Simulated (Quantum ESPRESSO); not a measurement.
# Band extrema and thermoelectric coefficients of CeO2 (invented, started as CdI2), part 2 of 7

Wanted: the gap, valleys, effective masses and constant-relaxation-time transport of CeO2 (invented, started as CdI2).

Quantum ESPRESSO 7.5; DFT PBE, scalar-relativistic, plane waves, SSSP efficiency pseudopotentials.

So far, gap on the ground-state mesh (eV): step 2 (a first look on a coarse mesh) 1.22.

### 3. Relaxation

Band edges move by tens of meV for each per cent of volume, so cell and ions are relaxed before anything is read from the bands.

Input file relax.in:

```
&control
   calculation = 'vc-relax'
   prefix = 'x'
   outdir = './tmp'
   pseudo_dir = './pseudo'
   tprnfor = .true.
   tstress = .true.
   forc_conv_thr = 2.0d-05
   etot_conv_thr = 1.0d-07
   nstep = 40
/
&system
   ibrav = 0
   nat = 3
   ntyp = 2
   ecutwfc = 60.0
   ecutrho = 480.0
   occupations = 'fixed'
   nbnd = 14
/
&electrons
   conv_thr = 1.0d-11
   mixing_beta = 0.7
   electron_maxstep = 100
/
&ions
/
&cell
   press_conv_thr = 0.1
/
ATOMIC_SPECIES
 Ce    140.1160  Ce.upf
 O      15.9990  O.upf
CELL_PARAMETERS angstrom
     3.210261307    0.000000000    0.000000000
    -1.605130654    2.780167845    0.000000000
     0.000000000    0.000000000    5.521170000
ATOMIC_POSITIONS crystal
 Ce     0.000000000   0.000000000   0.000000000
 O      0.333333333   0.666666667   0.237375000
 O      0.666666667   0.333333333   0.762625000
K_POINTS automatic
 9 9 4 0 0 0
```

Launch:

```bash
$ OMP_NUM_THREADS=1 mpirun -n 4 pw.x -nk 4 -in relax.in > relax.out
```

What it wrote:

```text
[banner, memory and clock lines left out]
Program PWSCF v.7.5

     file Ce.upf: wavefunction(s)  6S 0P 5D 0D 4F 0F renormalized
     file O.upf: wavefunction(s)  2P renormalized
     Message from routine setup:
     using ibrav=0 with symmetry is DISCOURAGED, use correct ibrav instead

     G-vector sticks info

     bravais-lattice index     =            0
     lattice parameter (alat)  =       6.0665  a.u.
     unit-cell volume          =     332.5363 (a.u.)^3
     number of atoms/cell      =            3
     number of atomic types    =            2
     number of electrons       =        24.00
     number of Kohn-Sham states=           14
     kinetic-energy cutoff     =      60.0000  Ry
     charge density cutoff     =     480.0000  Ry
     scf convergence threshold =      1.0E-11
     mixing beta               =       0.7000
     number of iterations used =            8  plain     mixing
     energy convergence thresh.=      1.0E-07
     force convergence thresh. =      2.0E-05
     press convergence thresh. =      1.0E-01
     Exchange-correlation= SLA  PW   PBX  PBC
                           (   1   4   3   4   0   0   0)
     nstep                     =           40

     celldm(1)=   6.066515  celldm(2)=   0.000000  celldm(3)=   0.000000
     celldm(4)=   0.000000  celldm(5)=   0.000000  celldm(6)=   0.000000

     crystal axes: (cart. coord. in units of alat)
               a(1) = (   1.000000   0.000000   0.000000 )
               a(2) = (  -0.500000   0.866025   0.000000 )
               a(3) = (   0.000000   0.000000   1.719851 )

     reciprocal axes: (cart. coord. in units 2 pi/alat)
               b(1) = (  1.000000  0.577350 -0.000000 )
               b(2) = (  0.000000  1.154701  0.000000 )
               b(3) = (  0.000000 -0.000000  0.581446 )

     PseudoPot. # 1 for Ce read from file:
     ./pseudo/Ce.upf
     Pseudo is Projector augmented-wave + core cor, Zval = 12.0
     Shape of augmentation charge: BESSEL
     Using radial grid of 1102 points,  8 beta functions with:
                l(1) =   0
                l(2) =   0
                l(3) =   1
                l(4) =   1
                l(5) =   2
                l(6) =   2
                l(7) =   3
                l(8) =   3
     Q(r) pseudized with 0 coefficients

     PseudoPot. # 2 for O  read from file:
     ./pseudo/O.upf
     Pseudo is Projector augmented-wave + core cor, Zval =  6.0
     Shape of augmentation charge: BESSEL
     Using radial grid of 1095 points,  4 beta functions with:
                l(1) =   0
                l(2) =   0
                l(3) =   1
                l(4) =   1
     Q(r) pseudized with 0 coefficients

     atomic species   valence    mass     pseudopotential
     Ce               12.00   140.11600     Ce( 1.00)
     O                 6.00    15.99900     O ( 1.00)

     12 Sym. Ops., with inversion, found

   Cartesian axes

     site n.     atom                  positions (alat units)
         1        Ce     tau(   1) = (   0.0000000   0.0000000   0.0000000  )
         2        O      tau(   2) = (  -0.0000000   0.5773503   0.4082495  )
         3        O      tau(   3) = (   0.5000000   0.2886751   1.3116011  )

     number of k points=    43
                       cart. coord. in units 2pi/alat
        k(    1) = (   0.0000000   0.0000000   0.0000000), wk =   0.0061728
        k(    2) = (   0.0000000   0.0000000   0.1453615), wk =   0.0123457
        k(    3) = (   0.0000000   0.0000000  -0.2907229), wk =   0.0061728
        k(    4) = (   0.0000000   0.1283001   0.0000000), wk =   0.0370370
        k(    5) = (   0.0000000   0.1283001   0.1453615), wk =   0.0370370
        k(    6) = (   0.0000000   0.1283001  -0.2907229), wk =   0.0370370
        k(    7) = (   0.0000000   0.2566001   0.0000000), wk =   0.0370370
        k(    8) = (   0.0000000   0.2566001   0.1453615), wk =   0.0370370
        k(    9) = (   0.0000000   0.2566001  -0.2907229), wk =   0.0370370
        k(   10) = (   0.0000000   0.3849002   0.0000000), wk =   0.0370370
        k(   11) = (   0.0000000   0.3849002   0.1453615), wk =   0.0370370
        k(   12) = (   0.0000000   0.3849002  -0.2907229), wk =   0.0370370
        k(   13) = (   0.0000000   0.5132002   0.0000000), wk =   0.0370370
        k(   14) = (   0.0000000   0.5132002   0.1453615), wk =   0.0370370
        k(   15) = (   0.0000000   0.5132002  -0.2907229), wk =   0.0370370
        k(   16) = (   0.1111111   0.1924501   0.0000000), wk =   0.0370370
[...]
Dense  grid:    58993 G-vectors     FFT dimensions: (  45,  45,  75)

     Smooth grid:    20841 G-vectors     FFT dimensions: (  30,  30,  54)

     Initial potential from superposition of free atoms

     starting charge      23.9930, renormalised to      24.0000
     Starting wfcs are   40 randomized atomic wfcs
     Checking if some PAW data can be deallocated...

     per-process dynamical memory:    65.9 Mb

     Self-consistent Calculation

     iteration #  1     ecut=    60.00 Ry     beta= 0.70
     Davidson diagonalization with overlap
     ethr =  1.00E-02,  avg # of iterations =  2.0

     total energy              =    -563.17103670 Ry
     estimated scf accuracy    <       1.74291745 Ry

     iteration #  2     ecut=    60.00 Ry     beta= 0.70
     Davidson diagonalization with overlap
     ethr =  7.26E-03,  avg # of iterations =  7.1

     total energy              =    -558.52233528 Ry
     estimated scf accuracy    <      95.01385756 Ry

     iteration #  3     ecut=    60.00 Ry     beta= 0.70
     Davidson diagonalization with overlap
     ethr =  7.26E-03,  avg # of iterations =  9.8

     total energy              =    -564.64093647 Ry
     estimated scf accuracy    <       1.39468444 Ry

     iteration #  4     ecut=    60.00 Ry     beta= 0.70
     Davidson diagonalization with overlap
     ethr =  5.81E-03,  avg # of iterations =  2.8

     total energy              =    -565.18508441 Ry
     estimated scf accuracy    <       0.31161918 Ry

     iteration #  5     ecut=    60.00 Ry     beta= 0.70
     Davidson diagonalization with overlap
     ethr =  1.30E-03,  avg # of iterations =  8.6

     total energy              =    -565.59523494 Ry
     estimated scf accuracy    <       0.34319479 Ry

     iteration #  6     ecut=    60.00 Ry     beta= 0.70
     Davidson diagonalization with overlap
     ethr =  1.30E-03,  avg # of iterations =  2.1

     total energy              =    -565.57621261 Ry
     estimated scf accuracy    <       0.39925701 Ry

     iteration #  7     ecut=    60.00 Ry     beta= 0.70
     Davidson diagonalization with overlap
[...]
Dense  grid:    73685 G-vectors     FFT dimensions: (  48,  48,  72)

     Smooth grid:    26067 G-vectors     FFT dimensions: (  36,  36,  54)

     Initial potential from superposition of free atoms

     starting charge      23.9930, renormalised to      24.0000
     Starting wfcs are   40 randomized atomic wfcs
     Checking if some PAW data can be deallocated...

     per-process dynamical memory:    73.9 Mb

     Self-consistent Calculation

[...]
c_bands:  1 eigenvalues not converged
     c_bands:  1 eigenvalues not converged
     c_bands:  2 eigenvalues not converged
     c_bands:  1 eigenvalues not converged
     c_bands:  2 eigenvalues not converged
     c_bands:  1 eigenvalues not converged
     c_bands:  1 eigenvalues not converged
     c_bands:  1 eigenvalues not converged
[...]
c_bands:  1 eigenvalues not converged
[...]
total energy              =    -565.78564844 Ry
[...]
iteration # 47     ecut=    60.00 Ry     beta= 0.70
     Davidson diagonalization with overlap
     ethr =  1.00E-13,  avg # of iterations =  1.0

     total energy              =    -565.78564844 Ry
     estimated scf accuracy    <          4.5E-13 Ry

     iteration # 48     ecut=    60.00 Ry     beta= 0.70
     Davidson diagonalization with overlap
     ethr =  1.00E-13,  avg # of iterations =  1.0

     total energy              =    -565.78564844 Ry
     estimated scf accuracy    <          3.0E-13 Ry

     iteration # 49     ecut=    60.00 Ry     beta= 0.70
     Davidson diagonalization with overlap
     ethr =  1.00E-13,  avg # of iterations =  1.0

     total energy              =    -565.78564844 Ry
     estimated scf accuracy    <          4.9E-13 Ry

     iteration # 50     ecut=    60.00 Ry     beta= 0.70
     Davidson diagonalization with overlap
     ethr =  1.00E-13,  avg # of iterations =  1.0

     total energy              =    -565.78564844 Ry
     estimated scf accuracy    <          2.7E-13 Ry

     iteration # 51     ecut=    60.00 Ry     beta= 0.70
     Davidson diagonalization with overlap
     ethr =  1.00E-13,  avg # of iterations =  1.0

     total energy              =    -565.78564844 Ry
     estimated scf accuracy    <          3.2E-13 Ry

     iteration # 52     ecut=    60.00 Ry     beta= 0.70
     Davidson diagonalization with overlap
     ethr =  1.00E-13,  avg # of iterations =  1.0

     total energy              =    -565.78564844 Ry
     estimated scf accuracy    <          3.5E-13 Ry

     iteration # 53     ecut=    60.00 Ry     beta= 0.70
     Davidson diagonalization with overlap
     ethr =  1.00E-13,  avg # of iterations =  1.0

     total energy              =    -565.78564844 Ry
     estimated scf accuracy    <          3.2E-13 Ry

     iteration # 54     ecut=    60.00 Ry     beta= 0.70
     Davidson diagonalization with overlap
     ethr =  1.00E-13,  avg # of iterations =  1.0

     End of self-consistent calculation

[...]
k =-0.0000-0.0000-0.2964 (  3326 PWs)   bands (ev):

[...]
k =-0.0000 0.1137 0.0000 (  3279 PWs)   bands (ev):

[...]
k =-0.0000 0.1137 0.1482 (  3269 PWs)   bands (ev):

[...]
k =-0.0000 0.2275 0.0000 (  3265 PWs)   bands (ev):

[...]
k =-0.0000 0.2275 0.1482 (  3270 PWs)   bands (ev):

[...]
k =-0.0000 0.3412 0.0000 (  3252 PWs)   bands (ev):

[...]
k =-0.0000 0.3412 0.1482 (  3250 PWs)   bands (ev):

[...]
k =-0.0000 0.4549 0.0000 (  3240 PWs)   bands (ev):

[...]
k =-0.0000 0.4549 0.1482 (  3244 PWs)   bands (ev):

[...]
k =-0.0000 0.4549-0.2964 (  3260 PWs)   bands (ev):

[...]
k = 0.0985 0.1706-0.2964 (  3258 PWs)   bands (ev):

[...]
k = 0.0985 0.2843-0.2964 (  3258 PWs)   bands (ev):

[...]
k = 0.0985 0.3981-0.2964 (  3252 PWs)   bands (ev):

[...]
k = 0.0985 0.5118 0.0000 (  3256 PWs)   bands (ev):

[...]
k = 0.0985 0.5118 0.1482 (  3249 PWs)   bands (ev):

[...]
k = 0.0985 0.5118-0.2964 (  3244 PWs)   bands (ev):

[...]
k = 0.1970 0.3412 0.0000 (  3250 PWs)   bands (ev):

[...]
k = 0.1970 0.3412 0.1482 (  3256 PWs)   bands (ev):

[...]
k = 0.1970 0.3412-0.2964 (  3256 PWs)   bands (ev):

[...]
k = 0.1970 0.4549 0.0000 (  3262 PWs)   bands (ev):

[...]
k = 0.1970 0.4549 0.1482 (  3257 PWs)   bands (ev):

[...]
k = 0.1970 0.4549-0.2964 (  3244 PWs)   bands (ev):

[...]
k = 0.2955 0.5118 0.0000 (  3252 PWs)   bands (ev):

[...]
k = 0.2955 0.5118 0.1482 (  3261 PWs)   bands (ev):

[...]
k = 0.2955 0.5118-0.2964 (  3252 PWs)   bands (ev):

   -27.4742 -13.1823 -13.1823 -10.3016  -8.1724  -8.1724   2.9389   3.4225
[...]
k =-0.0000 0.1137-0.1482 (  3269 PWs)   bands (ev):

   -27.7231 -12.4554 -11.7258  -9.9131  -9.2018  -8.2931   1.7029   1.7895
[...]
k =-0.0000 0.2275-0.1482 (  3270 PWs)   bands (ev):

   -27.6521 -12.7432 -12.1365 -10.0454  -9.0132  -8.0756   2.0943   2.3340
[...]
k =-0.0000 0.3412-0.1482 (  3250 PWs)   bands (ev):

   -27.5690 -13.4628 -11.7654 -10.1886  -9.6492  -7.3869   2.2202   2.4972
     3.2657   3.6285   4.1427   4.2960   6.8229   6.8476

          k =-0.0000 0.4549-0.1482 (  3244 PWs)   bands (ev):

   -27.5135 -13.8621 -11.3247 -10.2784 -10.2561  -6.9977   1.9562   2.7148
     3.8801   3.9301   4.2113   4.2379   6.8217   6.8437

          k =-0.0985 0.2843-0.1482 (  3259 PWs)   bands (ev):

   -27.5965 -13.1341 -12.1160 -10.2661  -8.9877  -7.8201   2.4198   2.4961
     2.8520   3.5413   4.0056   4.3132   6.8004   6.8728

          k =-0.0985 0.3981-0.1482 (  3260 PWs)   bands (ev):

   -27.5267 -13.6447 -11.9086 -10.3750  -9.4400  -7.3123   2.2295   2.7751
     3.5124   3.7705   4.1149   4.3173   6.8357   6.8743

          k =-0.1970 0.4549-0.1482 (  3257 PWs)   bands (ev):

   -27.4892 -13.5587 -12.5663 -10.3392  -8.8265  -7.6165   2.5745   3.2118
     3.4659   3.9112   3.9592   4.2064   6.8679   6.9127

     highest occupied, lowest unoccupied level (ev):     4.3769    6.6758

!    total energy              =    -565.78564844 Ry
     total all-electron energy =      -783.479433 Ry
     estimated scf accuracy    <          5.3E-14 Ry

     The total energy is the sum of the following terms:
     one-electron contribution =     -80.08606447 Ry
     hartree contribution      =      53.72421880 Ry
     xc contribution           =     -28.67730274 Ry
     ewald contribution        =     -86.94479181 Ry
     one-center paw contrib.   =    -423.80170823 Ry

     convergence has been achieved in  54 iterations

     Forces acting on atoms (cartesian axes, Ry/au):

     atom    1 type  1   force =     0.00000000    0.00000000    0.00000000
     atom    2 type  2   force =    -0.00000000    0.00000000   -0.00003935
     atom    3 type  2   force =     0.00000000    0.00000000    0.00003935

     Total force =     0.000056     Total SCF correction =     0.000000

     Computing stress (Cartesian axis) and pressure

          total   stress  (Ry/bohr**3)                   (kbar)     P=       -1.21
  -0.00000932  -0.00000000  -0.00000000           -1.37       -0.00       -0.00
  -0.00000000  -0.00000932  -0.00000000           -0.00       -1.37       -0.00
  -0.00000000  -0.00000000  -0.00000599           -0.00       -0.00       -0.88

     XML data file, charge density, pseudopotentials, collected wavefunctions
```

Wall time 13 min (4 MPI ranks of Arm Neoverse V2, shared host); peak memory 0.27 GiB; 51 min of CPU time.

Relaxation path:

| step | energy less that of the first step (eV) | largest force (eV/Å) | volume (Å³) |
| --- | --- | --- | --- |
| 1 | 0.0000 | 2.0445 | 49.28 |
| 2 | -1.0384 | 2.2718 | 52.96 |
| 3 | -1.9118 | 1.3060 | 55.19 |
| 4 | -2.0430 | 0.6069 | 54.45 |
| 5 | -2.0687 | 0.2182 | 53.48 |
| 6 | -2.0719 | 0.0895 | 53.13 |
| 7 | -2.0729 | 0.0682 | 53.15 |
| 8 | -2.0740 | 0.0553 | 53.27 |
| 9 | -2.0756 | 0.0426 | 53.48 |
| 10 | -2.0780 | 0.0284 | 53.85 |
| 11 | -2.0811 | 0.0119 | 54.43 |
| 12 | -2.0850 | 0.0068 | 55.35 |
| 13 | -2.0892 | 0.0255 | 56.78 |
| 14 | -2.0925 | 0.0372 | 58.98 |
| 15 | -2.0933 | 0.0176 | 60.21 |
| 16 | -2.0936 | 0.0033 | 61.02 |
| 17 | -2.0936 | 0.0001 | 61.35 |
| 18 | -2.0936 | 0.0006 | 61.45 |
| 19 | -2.0936 | 0.0005 | 61.52 |
| 20 | -2.0936 | 0.0002 | 61.52 |
| 21 | -2.1026 | 0.0010 | 61.52 |

| cell as run | before | after | change |
| --- | --- | --- | --- |
| a (Å) | 3.210 | 3.621 | +12.8 % |
| b (Å) | 3.210 | 3.621 | +12.8 % |
| c (Å) | 5.521 | 5.416 | -1.9 % |
| volume (Å³/atom) | 16.43 | 20.51 | +24.8 % |

The atoms that moved most (Å, as changes of fractional coordinates times the final cell):

| atom | dx | dy | dz | length |
| --- | --- | --- | --- | --- |
| O3 | 0.000 | 0.000 | 0.380 | 0.380 |
| O2 | 0.000 | 0.000 | -0.380 | 0.380 |

Final coordinates:

```xyz
3
Lattice="3.6215 0.0000 0.0000 -1.8107 3.1363 0.0000 0.0000 0.0000 5.4161" Properties=species:S:1:pos:R:3 pbc="T T T"
Ce    0.0000    0.0000    0.0000
O     0.0000    2.0909    0.9056
O     1.8107    1.0454    4.5105
```

This step gave:

```yaml
free_energy: -7697.9059 eV
energy_per_atom: -2565.9686 eV
volume_per_atom: 20.51 Å³
pressure: -0.1207 GPa
gap_on_the_ground_state_mesh: 2.299 eV
```

The relaxation ends with a largest force of 0.0010 eV/Å.

[end of part 2 of 7]

[Launcher and loader lines and one remark on files are left out of these logs.]

[Logs are printed without paths, hosts, clocks, repeated set-up lines and the standing remarks that a program may print on its own settings, such as how far it seeks lower states.]

[Hosts, paths, dates, database ids (printed as entryN), source tags and the programs' standing remarks are cut or masked in the printed files.]
